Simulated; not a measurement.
Entries from a set of simulations; values are calculated unless marked as measured.

```
! title: Lattice dynamics of ZrGe (model cell, started as rocksalt type)
! method: DFT PBEsol, scalar-relativistic, plane waves, PAW
! program: unnamed code
! settings of one run: cutoff 420 eV, 16×16×16 k-mesh, 4×4×4 q-mesh, Methfessel-Paxton occupations, smearing width 0.2 eV
! cost: 5 runs, 10 min in all on 8 threads of AMD EPYC 7R43, shared host (the runs of this entry)
! notes: The structure was built from a prototype and need not be the compound’s stable phase. With no gap, or one that is small against the smearing, the frequencies hang on the k mesh and the smearing, most of all near Kohn anomalies. The starting cell was built on a prototype and not taken from a measurement, so the phase need not exist. These are harmonic frequencies at zero temperature: anharmonic shifts, linewidths and thermal expansion are left out.
! space group after relaxation (within 0.01 Å): Fm-3m
! volume per atom: 19.8 Å³
! electronic character: no gap on this mesh
! highest optical mode at the zone centre (no LO-TO term): 252 cm⁻¹
! lowest optical zone-centre mode: 252 cm⁻¹
! lowest mode on the q mesh (acoustic modes at Γ apart): 64.6 cm⁻¹
! highest frequency on the path or at a solved wavevector: 252 cm⁻¹
! zero-point energy per atom: 33.7 meV
! heat capacity at 300 K: 23.3 J/(mol atoms K)
! vibrational entropy at 300 K: 30.9 J/(mol atoms K)
! Debye temperature (second moment): 353 K
! imaginary modes on the 4×4×4 q mesh: none
CELL_PARAMETERS angstrom
0.00000 2.70596 2.70596
2.70596 0.00000 2.70596
2.70596 2.70596 0.00000
ATOMIC_POSITIONS crystal
Zr 0.00000 0.00000 0.00000
Ge 0.50000 0.50000 0.50000
```

[Logs are printed without paths, hosts, clocks, repeated set-up lines and the standing remarks that a program may print on its own settings, such as how far it seeks lower states.]

[Hosts, paths, dates, database ids (printed as entryN), source tags and the programs' standing remarks are cut or masked in the printed files.]
